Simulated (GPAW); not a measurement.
## Collinear magnetic orders of MnGa7As8 (GaAs32 Mn2 d4p00) with GPAW

Does MnGa7As8 (GaAs32 Mn2 d4p00) prefer parallel or opposed moments, or none?

Program: GPAW 26.7.0. Level of theory: PBE with U = 4 eV on Mn d; plane waves with GPAW's PAW setups, scalar-relativistic. Results are calculated unless marked as measured.

**1. The starting structure**

The structure is orthorhombic, space group Cmm2 (No. 35). Conventional cell: a = 15.989 Å, b = 15.989 Å, c = 5.653 Å, α = 90.00°, β = 90.00°, γ = 90.00°. Mn has 4 As at 2.45 Å nearest. Nearest to As lie 3 Ga at 2.45 Å and 1 Mn at 2.45 Å. Nearest to Ga lie 4 As at 2.45 Å. Nearest to As lie 4 Ga at 2.45 Å. Ga has 4 As at 2.45 Å nearest. Nearest to As lie 4 Ga at 2.45 Å. substitutional dopants on the host's lattice, its constants typed without a cited source, atoms not relaxed. Farther neighbours are not listed.

The cell is a made-up one and need not be a known phase.

**2. Order 1, typed as ferro ++**

Parallel moments need no larger cell; this start tests for a ferromagnetic state only. A Hubbard U of customary size acts on the open shell; it was not fitted to this crystal.

order1.py

```python
import json
import numpy as np
from ase import Atoms
from ase.parallel import paropen, parprint
from gpaw import GPAW

atoms = Atoms(['Mn', 'As', 'Ga', 'As', 'Ga', 'As', 'Ga', 'As', 'Ga', 'As', 'Ga', 'As', 'Ga', 'As', 'Ga', 'As', 'Ga', 'As', 'Ga', 'As', 'Ga', 'As', 'Ga', 'As', 'Ga', 'As', 'Ga', 'As', 'Ga', 'As', 'Mn', 'As'],
    cell=[[11.306, 0.0, 0.0],
         [0.0, 11.306, 0.0],
         [0.0, 0.0, 5.653]],
    scaled_positions=[[0.0, 0.0, 0.0],
         [0.125, 0.125, 0.25],
         [0.0, 0.25, 0.5],
         [0.125, 0.375, 0.75],
         [0.25, 0.0, 0.5],
         [0.375, 0.125, 0.75],
         [0.25, 0.25, 0.0],
         [0.375, 0.375, 0.25],
         [0.0, 0.5, 0.0],
         [0.125, 0.625, 0.25],
         [0.0, 0.75, 0.5],
         [0.125, 0.875, 0.75],
         [0.25, 0.5, 0.5],
         [0.375, 0.625, 0.75],
         [0.25, 0.75, 0.0],
         [0.375, 0.875, 0.25],
         [0.5, 0.0, 0.0],
         [0.625, 0.125, 0.25],
         [0.5, 0.25, 0.5],
         [0.625, 0.375, 0.75],
         [0.75, 0.0, 0.5],
         [0.875, 0.125, 0.75],
         [0.75, 0.25, 0.0],
         [0.875, 0.375, 0.25],
         [0.5, 0.5, 0.0],
         [0.625, 0.625, 0.25],
         [0.5, 0.75, 0.5],
         [0.625, 0.875, 0.75],
         [0.75, 0.5, 0.5],
         [0.875, 0.625, 0.75],
         [0.75, 0.75, 0.0],
         [0.875, 0.875, 0.25]],
    pbc=True,
    magmoms=[4.5, 0.0, 0.0, 0.0, 0.0, 0.0, 0.0, 0.0, 0.0, 0.0, 0.0, 0.0, 0.0, 0.0, 0.0, 0.0, 0.0, 0.0, 0.0, 0.0, 0.0, 0.0, 0.0, 0.0, 0.0, 0.0, 0.0, 0.0, 0.0, 0.0, 4.5, 0.0])
atoms.calc = GPAW(mode={'name': 'pw', 'ecut': 450},
    xc='PBE',
    kpts={'size': (3, 3, 5), 'gamma': True},
    occupations={'name': 'fermi-dirac', 'width': 0.05},
    convergence={'density': 1e-05, 'energy': 1e-05},
    maxiter=200,
    mixer={'name': 'pulay', 'beta': 0.05, 'nmaxold': 6, 'weight': 50},
    setups={'Mn': ':d,4.0'},
    symmetry={'tolerance': 1e-4},
    txt='order1.txt')
e = atoms.get_potential_energy(force_consistent=True)
res = {'free_energy': e, 'energy_sigma0': atoms.get_potential_energy(), 'fermi_energy': atoms.calc.get_fermi_level()}
res['moments'] = atoms.get_magnetic_moments().tolist()
res['total'] = atoms.get_magnetic_moment()
parprint('site moments (muB):', np.round(res['moments'], 3))
parprint(f"total moment: {res['total']:.3f} muB")
parprint(f'free energy: {e:.6f} eV')
atoms.calc.write('order1.gpw')
with paropen('results.json', 'w') as f:
    json.dump(res, f)
```

On the command line:

```console
$ OMP_NUM_THREADS=1 mpirun -n 4 gpaw python order1.py > order1.log
```

Numbers of over 12 decimals in the logs are rounded to 6 here.

The program printed:

```text
site moments (muB): [ 4.226e+00 -7.100e-02  6.000e-03 -1.600e-02  6.000e-03 -1.600e-02
  1.000e-03 -2.100e-02  4.000e-03 -1.400e-02  1.700e-02 -5.700e-02
 -1.000e-03 -1.600e-02  4.000e-03 -1.600e-02  4.000e-03 -1.400e-02
 -1.000e-03 -1.600e-02  1.700e-02 -5.700e-02  4.000e-03 -1.600e-02
  1.000e-03 -7.100e-02  6.000e-03 -5.700e-02  6.000e-03 -5.700e-02
  4.226e+00 -1.390e-01]
total moment: 8.128 muB
free energy: -140.272768 eV

--- order1.txt ---
Input parameters:
  mode=PW(ecut=450),
  convergence={'density': 1e-05, 'energy': 1e-05},
  kpts=MonkhorstPack(size=(3, 3, 5), gamma=True),
  maxiter=200,
  mixer=Pulay(name='pulay', nmaxold=6, beta=0.05, weight=50, sigma=0.015, g_ss=None),
  occupations=Occupations(name='fermi-dirac', width=0.05),
  setups={'Mn': ':d,4.0'},
  symmetry=Symmetry(tolerance=0.0001),
  xc=XC(name='PBE')

Diagonalizing LCAO Hamiltonian
Converting LCAO to pw mode
        .---------------------------.
       /|                           |
      / |                           |
     /  |  As            As         |
    /   |       As            As    |
   /  Ga|           Ga              |
  /    As         As As         As  |
 *      .--Ga-------------Ga--------.
 |     / As As         As As       /
 | Ga /      Ga  Ga        Mn     /
 |   Ga Ga    As   Ga Ga    As   /
 |  /As            As           /
 | /      Ga            Ga     /
 |/                           /
 Mn------------Ga------------*

Atoms  # Å, Bohr magnetons
|    | symbol |        x |        y |        z |    initial magnetic moments |
|----|--------|----------|----------|----------|-----------------------------|
|  0 |     Mn | 0.000000 | 0.000000 | 0.000000 | ( 0.0000,  0.0000,  4.5000) |
|  1 |     As | 1.413250 | 1.413250 | 1.413250 | ( 0.0000,  0.0000,  0.0000) |
|  2 |     Ga | 0.000000 | 2.826500 | 2.826500 | ( 0.0000,  0.0000,  0.0000) |
|  3 |     As | 1.413250 | 4.239750 | 4.239750 | ( 0.0000,  0.0000,  0.0000) |
|  4 |     Ga | 2.826500 | 0.000000 | 2.826500 | ( 0.0000,  0.0000,  0.0000) |
|  5 |     As | 4.239750 | 1.413250 | 4.239750 | ( 0.0000,  0.0000,  0.0000) |
|  6 |     Ga | 2.826500 | 2.826500 | 0.000000 | ( 0.0000,  0.0000,  0.0000) |
|  7 |     As | 4.239750 | 4.239750 | 1.413250 | ( 0.0000,  0.0000,  0.0000) |
|  8 |     Ga | 0.000000 | 5.653000 | 0.000000 | ( 0.0000,  0.0000,  0.0000) |
|  9 |     As | 1.413250 | 7.066250 | 1.413250 | ( 0.0000,  0.0000,  0.0000) |
| 10 |     Ga | 0.000000 | 8.479500 | 2.826500 | ( 0.0000,  0.0000,  0.0000) |
| 11 |     As | 1.413250 | 9.892750 | 4.239750 | ( 0.0000,  0.0000,  0.0000) |
| 12 |     Ga | 2.826500 | 5.653000 | 2.826500 | ( 0.0000,  0.0000,  0.0000) |
| 13 |     As | 4.239750 | 7.066250 | 4.239750 | ( 0.0000,  0.0000,  0.0000) |
| 14 |     Ga | 2.826500 | 8.479500 | 0.000000 | ( 0.0000,  0.0000,  0.0000) |
| 15 |     As | 4.239750 | 9.892750 | 1.413250 | ( 0.0000,  0.0000,  0.0000) |
| 16 |     Ga | 5.653000 | 0.000000 | 0.000000 | ( 0.0000,  0.0000,  0.0000) |
| 17 |     As | 7.066250 | 1.413250 | 1.413250 | ( 0.0000,  0.0000,  0.0000) |
| 18 |     Ga | 5.653000 | 2.826500 | 2.826500 | ( 0.0000,  0.0000,  0.0000) |
| 19 |     As | 7.066250 | 4.239750 | 4.239750 | ( 0.0000,  0.0000,  0.0000) |
| 20 |     Ga | 8.479500 | 0.000000 | 2.826500 | ( 0.0000,  0.0000,  0.0000) |
| 21 |     As | 9.892750 | 1.413250 | 4.239750 | ( 0.0000,  0.0000,  0.0000) |
| 22 |     Ga | 8.479500 | 2.826500 | 0.000000 | ( 0.0000,  0.0000,  0.0000) |
| 23 |     As | 9.892750 | 4.239750 | 1.413250 | ( 0.0000,  0.0000,  0.0000) |
| 24 |     Ga | 5.653000 | 5.653000 | 0.000000 | ( 0.0000,  0.0000,  0.0000) |
| 25 |     As | 7.066250 | 7.066250 | 1.413250 | ( 0.0000,  0.0000,  0.0000) |
| 26 |     Ga | 5.653000 | 8.479500 | 2.826500 | ( 0.0000,  0.0000,  0.0000) |
| 27 |     As | 7.066250 | 9.892750 | 4.239750 | ( 0.0000,  0.0000,  0.0000) |
| 28 |     Ga | 8.479500 | 5.653000 | 2.826500 | ( 0.0000,  0.0000,  0.0000) |
| 29 |     As | 9.892750 | 7.066250 | 4.239750 | ( 0.0000,  0.0000,  0.0000) |
| 30 |     Mn | 8.479500 | 8.479500 | 0.000000 | ( 0.0000,  0.0000,  4.5000) |
| 31 |     As | 9.892750 | 9.892750 | 1.413250 | ( 0.0000,  0.0000,  0.0000) |

Unit cell  # Å
| periodic |         x |         y |        z |   lengths |    angles |
|----------|-----------|-----------|----------|-----------|-----------|
|      yes | 11.306000 |  0.000000 | 0.000000 | 11.306000 | 90.000000 |
|      yes |  0.000000 | 11.306000 | 0.000000 | 11.306000 | 90.000000 |
|      yes |  0.000000 |  0.000000 | 5.653000 |  5.653000 | 90.000000 |

Number of symmetries: 2

BZ-sampling:
  Number of BZ points: 45
  Number of IBZ points: 16

  Monkhorst-Pack size: [3, 3, 5]
  Monkhorst-Pack shift: [0, 0, 0]

K-points  # in reciprocal-cell coordinates
|     |                                coordinates |     weight |
|-----|--------------------------------------------|------------|
|   0 | (  0.00000000,   0.00000000,   0.00000000) | 0.02222222 |
|   1 | (  0.00000000,   0.00000000,   0.20000000) | 0.04444444 |
|   2 | (  0.00000000,   0.00000000,   0.40000000) | 0.04444444 |
|   3 | (  0.33333333,  -0.33333333,   0.00000000) | 0.04444444 |
|   4 | (  0.33333333,  -0.33333333,   0.20000000) | 0.08888889 |
|   5 | (  0.33333333,  -0.33333333,   0.40000000) | 0.08888889 |
|   6 | (  0.33333333,   0.00000000,  -0.40000000) | 0.08888889 |
|   7 | (  0.33333333,   0.00000000,  -0.20000000) | 0.08888889 |
|   8 | (  0.33333333,   0.00000000,   0.00000000) | 0.08888889 |
|   9 | (  0.33333333,   0.00000000,   0.20000000) | 0.08888889 |
| ... |                                            |            |
|  15 | (  0.33333333,   0.33333333,   0.40000000) | 0.04444444 |

Plane wave coefficients: 15715
Cutoff: 450.000000 eV

Spin-components: 2 (collinear spins)
Bands:           101
Projectors:      162
Spin-degeneracy: 1
Datatype:        complex128

Parallelization:
  kpt:    4
  domain: 1
  band:   1

Density:
  Valence electrons: 152.0
  Components: 2
  Grid points: [56 56 28]
  Charge: 0.0  # |e|

Potential:
  Grid points: [56 56 28]

species:
  Mn:
    name:    Manganese
    Z:       25.0
    valence: 15
    core:    10
    charge:  0.0  # [|e|]
    Hubbard: {U: 4.0,  # eV
              l: 2,
              scale: True}
    compensation charges:
      type: gauss
      rc: 0.38  # [Å]
      lmax: 2
    cutoffs:
      filter: 2.14  # [Å]
      core: 0.86  # [Å]
    projectors
    | kind |    occ | energy [eV] | rcut [Å] |
    |------|--------|-------------|----------|
    |   3s |  2.000 |     -85.859 |    1.275 |
    |   4s |  2.000 |      -5.106 |    1.275 |
    |   3p |  6.000 |     -54.597 |    1.281 |
    |   4p |  0.000 |      -1.371 |    1.281 |
    |   3d |  5.000 |      -6.771 |    1.138 |
    |    d |        |      20.441 |    1.138 |

    Using partial waves for Mn as LCAO basis

  As:
    name:    Arsenic
    Z:       33.0
    valence: 5
    core:    28
    charge:  0.0  # [|e|]
    compensation charges:
      type: gauss
      rc: 0.33  # [Å]
      lmax: 2
    cutoffs:
      filter: 1.87  # [Å]
      core: 2.96  # [Å]
    projectors
    | kind |    occ | energy [eV] | rcut [Å] |
    |------|--------|-------------|----------|
    |   4s |  2.000 |     -14.487 |    1.058 |
    |   4p |  3.000 |      -5.196 |    1.058 |
    |    s |        |      12.725 |    1.058 |
    |    p |        |      22.016 |    1.058 |
    |    d |        |       0.000 |    1.058 |

    Using partial waves for As as LCAO basis

  Ga:
    name:    Gallium
    Z:       31.0
    valence: 3
    core:    28
    charge:  0.0  # [|e|]
    compensation charges:
      type: gauss
      rc: 0.37  # [Å]
      lmax: 2
    cutoffs:
      filter: 2.06  # [Å]
      core: 4.17  # [Å]
    projectors
    | kind |    occ | energy [eV] | rcut [Å] |
    |------|--------|-------------|----------|
    |   4s |  2.000 |      -8.945 |    1.164 |
    |   4p |  1.000 |      -2.580 |    1.164 |
    |    s |        |      18.266 |    1.164 |
    |    p |        |      24.631 |    1.164 |
    |    d |        |       0.000 |    1.164 |

    Using partial waves for Ga as LCAO basis

Reference energy: -1787461.155153  # eV

eigensolver:
  PPCG
  Converge bands: occupied
  niter=2

density mixing:
  Pulay-Mixer
  Linear mixing parameters: 0.05
  Old densities: 6
  Fourier metric: weight=50, sigma=0.015

occupation numbers:
  Fermi-Dirac:
    width: 0.0500  # eV

poisson solver:
  ecut: 3600.000000  # eV

xc functional:
  name: PBE with 2 nearest neighbor stencil

convergence criteria:
- Maximum integral of absolute [dens]ity change: 1e-05 electrons / valence electron
- Maximum [total energy] change in last 3 cyles: 1e-05 eV / valence electron
- Maximum integral of absolute [eigenst]ate change: 4e-08 eV^2 / valence electron
maximum number of iterations: 200

SCF iterations
|iter     |      energy | eigst |  dens |  magmom |
|---------|-------------|-------|-------|---------|
|iter:   1|       0s | -141.438241 | -0.00 |       |  +9.0181|
|iter:   2|      16s | -141.186993 | -1.53 | -0.92 |  +8.9841|
|iter:   3|      33s | -140.369676 | -1.56 | -0.96 |  +8.8223|
|iter:   4|      50s | -140.207642 | -1.54 | -1.10 |  +8.5667|
|iter:   5|      67s | -140.262219 | -2.14 | -1.34 |  +8.4248|
|iter:   6|      83s | -140.286637 | -2.36 | -1.50 |  +8.2661|
|iter:   7|     104s | -140.262806 | -3.27 | -1.82 |  +8.2811|
|iter:   8|     121s | -140.251042 | -2.63 | -1.83 |  +8.1834|
|iter:   9|     138s | -140.249627 | -3.90 | -2.42 |  +8.1846|
|iter:  10|     155s | -140.250573c| -4.03 | -2.44 |  +8.1625|
[... 11 iterations left out ...]
|iter:  22|     353s | -140.251691c| -7.44c| -4.09 |  +8.1291|
|iter:  23|     365s | -140.251695c| -7.56c| -4.20 |  +8.1286|
|iter:  24|     374s | -140.251696c| -7.85c| -4.39 |  +8.1284|
|iter:  25|     382s | -140.251696c| -8.04c| -4.53 |  +8.1284|
|iter:  26|     390s | -140.251697c| -7.99c| -4.56 |  +8.1283|
|iter:  27|     399s | -140.251698c| -8.21c| -4.80 |  +8.1282|
|iter:  28|     407s | -140.251698c| -8.54c| -4.91 |  +8.1282|
|iter:  29|     416s | -140.251698c| -8.79c| -4.94 |  +8.1283|
|iter:  30|     424s | -140.251698c| -9.02c| -4.97 |  +8.1283|
|iter:  31|     433s | -140.251698c| -9.38c| -5.01c|  +8.1283|

Converged in 31 steps
Energy contributions relative to reference atoms: (reference = -1787461.155153)

Energy contributions:
  Kinetic:         448.273668
  Coulomb:        -395.357765
  Zero:              0.444751
  External:          0.000000
  Xc:             -193.591283
  Entropy:          -0.042139
  Spinorbit:         0.000000
  ----------------------------
  Free energy:    -140.272768
  Extrapolated:   -140.251698

dipole moment: (-111.972290, -111.972290, -111.852228)  # |e|*Ang

Total magnetic moment: (0.000000, 0.000000, 8.128258)

Local magnetic moments
|        x |        y |         z |
|----------|----------|-----------|
| 0.000000 | 0.000000 |  4.226409 |  # Mn   0
| 0.000000 | 0.000000 | -0.071206 |  # As   1
| 0.000000 | 0.000000 |  0.006433 |  # Ga   2
| 0.000000 | 0.000000 | -0.016203 |  # As   3
| 0.000000 | 0.000000 |  0.006433 |  # Ga   4
| 0.000000 | 0.000000 | -0.016203 |  # As   5
| 0.000000 | 0.000000 |  0.001269 |  # Ga   6
| 0.000000 | 0.000000 | -0.020837 |  # As   7
| 0.000000 | 0.000000 |  0.003523 |  # Ga   8
| 0.000000 | 0.000000 | -0.014381 |  # As   9
| 0.000000 | 0.000000 |  0.016738 |  # Ga  10
| 0.000000 | 0.000000 | -0.057295 |  # As  11
| 0.000000 | 0.000000 | -0.000723 |  # Ga  12
| 0.000000 | 0.000000 | -0.016203 |  # As  13
| 0.000000 | 0.000000 |  0.003523 |  # Ga  14
| 0.000000 | 0.000000 | -0.015521 |  # As  15
[...]
| 0.000000 | 0.000000 |  0.003523 |  # Ga  22
| 0.000000 | 0.000000 | -0.015521 |  # As  23
| 0.000000 | 0.000000 |  0.001269 |  # Ga  24
| 0.000000 | 0.000000 | -0.071206 |  # As  25
| 0.000000 | 0.000000 |  0.006433 |  # Ga  26
| 0.000000 | 0.000000 | -0.057295 |  # As  27
| 0.000000 | 0.000000 |  0.006433 |  # Ga  28
| 0.000000 | 0.000000 | -0.057295 |  # As  29
| 0.000000 | 0.000000 |  4.226409 |  # Mn  30
| 0.000000 | 0.000000 | -0.138741 |  # As  31

Fermi level: 4.651
Eigenvalues  # (at kpt = [0.000, 0.000, 0.000])
| band index |      eig [eV] | occ [0-1] |      eig [eV] | occ [0-1] |
|------------|---------------|-----------|---------------|-----------|
|          0 |       -76.529 |     1.000 |       -71.814 |     1.000 |
|        ... |               |           |               |           |
|         67 |         3.263 |     1.000 |         3.724 |     1.000 |
|         68 |         3.263 |     1.000 |         3.756 |     1.000 |
|         69 |         3.326 |     1.000 |         4.612 |     0.687 |
|         70 |         3.398 |     1.000 |         4.639 |     0.557 |
|         71 |         3.458 |     1.000 |         4.654 |     0.482 |
|         72 |         3.628 |     1.000 |         5.764 |     0.000 |
|         73 |         3.656 |     1.000 |         6.117 |     0.000 |
|         74 |         3.757 |     1.000 |         6.287 |     0.000 |
|         75 |         3.780 |     1.000 |         6.357 |     0.000 |
|         76 |         3.894 |     1.000 |         6.373 |     0.000 |
|         77 |         4.160 |     1.000 |         6.389 |     0.000 |
|         78 |         4.381 |     0.996 |         6.588 |     0.000 |
|         79 |         5.287 |     0.000 |         6.787 |     0.000 |
|         80 |         5.297 |     0.000 |         6.873 |     0.000 |
|         81 |         5.430 |     0.000 |         7.023 |     0.000 |
|         82 |         5.757 |     0.000 |         7.157 |     0.000 |
|        ... |               |           |               |           |
|        100 |         8.644 |     0.000 |         8.925 |     0.000 |

No gap
No difference between direct/indirect transitions
```

The job ended after 7.7 min (4 MPI ranks of AMD EPYC 9B14 (Zen 4), shared host; peak memory 2.7 GiB).

Spin moment in the augmentation sphere by element, in μB:

| element | atoms | mean | spread (r.m.s.) | least | largest |
| --- | --- | --- | --- | --- | --- |
| Mn | 2 | 4.23 | 0.00 | 4.23 | 4.23 |
| As | 16 | -0.04 | 0.03 | -0.14 | -0.01 |
| Ga | 14 | 0.01 | 0.01 | 0.00 | 0.02 |

The atoms farthest from the mean of their element:

| atom | x, y, z (Å) | spin moment in the augmentation sphere (μB) |
| --- | --- | --- |
| As32 | 9.89, 9.89, 1.41 | -0.14 |
| As2 | 1.41, 1.41, 1.41 | -0.07 |
| As26 | 7.07, 7.07, 1.41 | -0.07 |
| As10 | 1.41, 7.07, 1.41 | -0.01 |
| As18 | 7.07, 1.41, 1.41 | -0.01 |
| As24 | 9.89, 4.24, 1.41 | -0.02 |
| As16 | 4.24, 9.89, 1.41 | -0.02 |
| As4 | 1.41, 4.24, 4.24 | -0.02 |

Read from the output:

- magnetization: 8.128 μB
- final state: ferromagnetic

After 31 cycles the largest moment stands at 4.23 μB.

(Continued in part 2 of 2.)

[Logs and program files are shortened in this print: banners, set-up blocks, solver, clock and traceback lines can be left out without a mark of their own.]

[Logs are printed without paths, hosts, clocks, repeated set-up lines and the standing remarks that a program may print on its own settings, such as how far it seeks lower states.]

[Hosts, paths, dates, database ids (printed as entryN), source tags and the programs' standing remarks are cut or masked in the printed files.]

[Where a cell is said to come from a database of computed structures, the database is the Materials Project.]
